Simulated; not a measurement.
# Au/1 ML Cr on Au(001), 2 substrate layers: parallel and opposed starts, part 2 of 2

Aim: find out whether Au/1 ML Cr on Au(001), 2 substrate layers carries moments, and which collinear order costs least.

Plane-wave spin-polarised DFT; first run at PBE; each input names its own settings.

So far, largest site moment (μB): step 4 (order 1, typed as ferro +) 3.36.

### Step 5. Start 2: antiferro q=(1/2,1/2,0) +−

Level of this step: PBE; plane-wave spin-polarised DFT, collinear, PAW, self-consistent single point; PAW set soft_1.

Wavevectors q are in fractions of the reciprocal vectors of the first cell as typed.

Now an order with opposed moments, at the same cutoff and smearing.

This order needs a doubled cell of 8 atoms.

File input.yaml:

```yaml
crystal:
  lattice:
    - [5.75585, 0.0, 0.0]
    - [2.877925, 2.877925, 0.0]
    - [0.0, 0.0, 19.6414]
  atoms:
    - { symbol: Au, position: [0.0, 0.0, 0.34713241] }
    - { symbol: Au, position: [0.5, 0.0, 0.34713241] }
    - { symbol: Au, position: [0.0, 0.5, 0.45866255] }
    - { symbol: Au, position: [0.5, 0.5, 0.45866255] }
    - { symbol: Cr, position: [0.0, 0.0, 0.55537481], spin: 2.5 }
    - { symbol: Cr, position: [0.5, 0.0, 0.55537481], spin: -2.5 }
    - { symbol: Au, position: [0.0, 0.5, 0.65063221] }
    - { symbol: Au, position: [0.5, 0.5, 0.65063221] }
magnetization:
  spin_polarized: true
kpoints:
  mp_grid: { grid: [6, 12, 1] }
hamiltonian:
  xc: pbe
  pseudopotentials: { kind: paw, paw: { folder: soft_1 } }
scf:
  occupations: { method: fermi_dirac, width: 0.1 }
  lower_state_search: "off"
checkpoint:
  write: ground.run
  compress: false
  write_wavefunctions: false
  write_every: 100000
output:
  write_density: true
  write_potential: true
  elf: true
  volumetric_format: npy
```

Launch:

```console
$ dft run input.yaml --threads 4 --pin off --max-ram 8192MiB --backend cpu --events-out ev --progress --plain --runs-dir out
```

Numbers of over 12 decimals in the logs are rounded to 6 here.

What it wrote:

```text
[...]
Crystal: 8 atoms, lattice volume = 325.358 Å³
Basis set: ecut = 420 eV, 6393 PW (Γ)
Bands: 89, of which v1, the nominal top of the filled ones, is band 71 counted from 1 (70 counted from 0)
Symmetry: 8 space group operations
[...]
k-points: 16 of 72
[...]
Starting moments: Σ|m| = 5 μB on 2 of 8 sites
Starting magnetic order: antiferromagnet; a translation exchanges its spin sublattices: spin-degenerate at every k-point
[...]
SCF iter   1: F=—  HF=-85664.244205 eV  |F-HF|=—  |Δ(HF+E_count)|=         —  Δρ=3.58e-2 (↑3.58e-2 ↓3.58e-2)  dr2=1.55e1  dr2_m=4.75e-1  M=0.000 μB ∫|m|=5.034 μB  β_m=1.00  ethr=3.10e-3  ⟨swp⟩=6.6  Hψ=5713  notcnv=0  defer=20
[...]
SCF iter  13: F=-85661.079758 eV  HF=-85661.079758 eV  |F-HF|=1.73e-9  |Δ(HF+E_count)|=   6.27e-7  Δρ=1.55e-6 (↑1.55e-6 ↓1.55e-6)  dr2=1.16e-8  dr2_m=6.03e-9  M=0.000 μB ∫|m|=7.381 μB  ethr=7.04e-11  ⟨swp⟩=14.0  Hψ=4865  notcnv=0
SCF 1 converged in 13 iterations: F = -85661.079758 eV  dr2 = 1.16e-8
[...]
WARN: The output density's exchange-correlation potential varies sharply where the density is thin. Do not read a vacuum level from v_tot or v_xc, or from such a field of the output density. On a cell that repeats whose density bears no net charge and no dipole along the vacuum's axis use v_es (v_loc + v_h of the components); under efield.dipole_correction with no amplitude use v_es + v_field, which holds any externa [...]
SCF converged after 13 iterations
Magnetization: 0.0000 μB (71.0000 up, 71.0000 down)
Absolute magnetization: 7.4082 μB (∫|ρ↑−ρ↓|, with the PAW one-centre terms)
[...]
Per-site moments (μB) at R_I (Å): [(-0.014814, 1.1871440625), (0.014814, 1.1871440625), (5.518924231535424e-17, 1.148320), (-2.677856943308538e-17, 1.148320), (3.318119, 1.140309), (-3.318119, 1.140309), (-1.1305009933824245e-16, 1.140309), (1.3563472409934107e-17, 1.140309)]
Free energy (F): -85661.079758 eV
[...]
Internal energy: -85660.968209 eV  (E = F + TS)
E sigma→0 (E₀):  -85661.023984 eV
Entropy (-TS):   -0.111549 eV (-13.944 meV/atom)
Fermi energy:    5.056747 eV
[...]
--- Band table (eV; the first three rows and the last of 32) ---
  k-point 0 ↑: bands = [... 67 lower, 4.0744, 4.2424, 4.2424, 4.9689, 6.5247, 6.6782, 6.6782, 6.8183, ... 14 higher]
  k-point 1 ↑: bands = [... 67 lower, 3.9076, 4.2418, 4.2708, 5.1619, 6.2536, 6.4372, 6.5962, 6.7629, ... 14 higher]
  k-point 2 ↑: bands = [... 67 lower, 3.9202, 4.2431, 4.2550, 5.5654, 5.9603, 5.9820, 6.1862, 6.4130, ... 14 higher]
  k-point 15 ↓: bands = [... 67 lower, 3.7936, 3.9044, 4.0423, 4.6255, 4.8749, 5.3712, 6.5070, 6.5803, ... 14 higher]
```

Elapsed: 34 s, on 4 threads of Arm Neoverse N1, shared host; peak memory 1.5 GiB; 2.1 min of CPU time.

Site moment by atom:

```
atom  site moment (μB)
 Au1             -0.01
 Au2              0.01
 Au3              0.00
 Au4              0.00
 Cr5              3.32
 Cr6             -3.32
 Au7              0.00
 Au8              0.00
```

The run ends antiferromagnetic, with moments up to 3.32 μB, 95.9 meV an atom below the first run in free energy.

### Step 6. Order 3, typed as antiferro q=(0,1/2,0) +−

A self-consistent run from these starting moments shows which magnetic state they lead to.

The cell is doubled to 8 atoms to hold this order.

This run holds the same structure in another cell (a 5.756 → 2.878 Å, b 4.070 → 5.756 Å, γ 45.0 → 90.0°).

input.yaml, the sections that differ from step 5:

```yaml
crystal:
  lattice:
    - [2.877925, 0.0, 0.0]
    - [0.0, 5.75585, 0.0]
    - [0.0, 0.0, 19.6414]
  atoms:
    - { symbol: Au, position: [0.0, 0.0, 0.34713241] }
    - { symbol: Au, position: [0.0, 0.5, 0.34713241] }
    - { symbol: Au, position: [0.5, 0.25, 0.45866255] }
    - { symbol: Au, position: [0.5, 0.75, 0.45866255] }
    - { symbol: Cr, position: [0.0, 0.0, 0.55537481], spin: 2.5 }
    - { symbol: Cr, position: [0.0, 0.5, 0.55537481], spin: -2.5 }
    - { symbol: Au, position: [0.5, 0.25, 0.65063221] }
    - { symbol: Au, position: [0.5, 0.75, 0.65063221] }
kpoints:
  mp_grid: { grid: [12, 6, 1] }
# magnetization, hamiltonian, scf, checkpoint: as in step 5
# output: removed
```

What it wrote:

```text
[...]
Crystal: 8 atoms, lattice volume = 325.358 Å³
Basis set: ecut = 420 eV, 6383 PW (Γ)
Bands: 89, of which v1, the nominal top of the filled ones, is band 71 counted from 1 (70 counted from 0)
Symmetry: 4 space group operations
[...]
k-points: 28 of 72
[...]
Starting moments: Σ|m| = 5 μB on 2 of 8 sites
[...]
Free energy (F): -85660.662151 eV
[...]
Internal energy: -85660.503352 eV  (E = F + TS)
E sigma→0 (E₀):  -85660.582752 eV
Entropy (-TS):   -0.158799 eV (-19.850 meV/atom)
Fermi energy:    4.951059 eV
[...]
[key lines of the parts left out:]
SCF converged after 14 iterations
Magnetization: 0.0000 μB (71.0000 up, 71.0000 down)
```

Wall time 37 s (4 threads); peak memory 1.4 GiB.

Site moment by atom:

```
atom  site moment (μB)
 Au1              0.02
 Au2             -0.02
 Au3              0.00
 Au4              0.00
 Cr5              3.38
 Cr6             -3.38
 Au7              0.00
 Au8              0.00
```

The run ends antiferromagnetic, with moments up to 3.38 μB, 43.7 meV an atom below the first run in free energy.

### Step 7. The states side by side

Lowest of the starts tried; no proof of the ground state. Ranking, by row:

```
               typed order        final state  order kept  energy over the lowest (meV an atom)  energy (meV a magnetic atom)  largest moment (μB)  net moment (μB a cell)  atoms
antiferro q=(1/2,1/2,0) +-  antiferromagnetic         yes                                     0                             0                3.318                       0      8
  antiferro q=(0,1/2,0) +-  antiferromagnetic         yes                                  52.2                         208.8                3.377                       0      8
                   ferro +      ferromagnetic         yes                                 95.87                         383.5                3.358                   3.815      4
```

### Step 8. Check by the couplings

Couplings from a run on the lowest state (constrained moments), the nearest shells, then any above a tenth of the largest J:

```
 pair  distance (Å)  mean J (meV)  range within the shell (meV)
Cr–Cr          2.88         -47.1                             0
Cr–Cr          4.07         0.596                             0
Cr–Cr          5.76          4.59                             0
Cr–Cr          6.44         0.370                             0
Cr–Cr          8.14        -0.521                             0
```

With E = −Σ J e·e over ordered pairs, summed pair by pair out to 8.63 Å, the orders cost (meV a magnetic atom):

```
               typed order  self-consistent  from the couplings
antiferro q=(1/2,1/2,0) +-              0.0                 0.0
  antiferro q=(0,1/2,0) +-            208.8               191.0
                   ferro +            383.5               372.5
```

### Step 9. What came out

```
lowest state found                : antiferromagnetic (typed antiferro q=(1/2,1/2,0) +−)
largest site moment in that state : 3.32 μB
net moment a cell in that state   : 0 μB
next state                        : antiferromagnetic, 209 meV a magnetic atom higher
```

Of the runs that finished, the antiferromagnetic state from the start «antiferro q=(1/2,1/2,0) +−» lies lowest, with moments up to 3.32 μB, 209 meV a magnetic atom below the next, another antiferromagnetic state. The moments on Cr change by no more than 2 % between the orders, so they keep their size. The couplings rank the orders as the self-consistent runs do; the largest miss is 17.8 meV, on an order at 209 meV.

**Limits.** Only free energies at a smearing of 0.1 eV are compared; with states at the Fermi level the differences shift at zero width. Only 3 distinct collinear end states were compared; further patterns, canted and longer-period orders are not in the ranking. The program's own search for lower states was off in the run that this rests on.

[Logs and program files are shortened in this print: banners, set-up blocks, solver, clock and traceback lines can be left out without a mark of their own.]

[Logs are printed without paths, hosts, clocks, repeated set-up lines and the standing remarks that a program may print on its own settings, such as how far it seeks lower states.]

[Hosts, paths, dates, database ids (printed as entryN), source tags and the programs' standing remarks are cut or masked in the printed files.]

[Where a cell is said to come from a database of computed structures, the database is the Materials Project.]
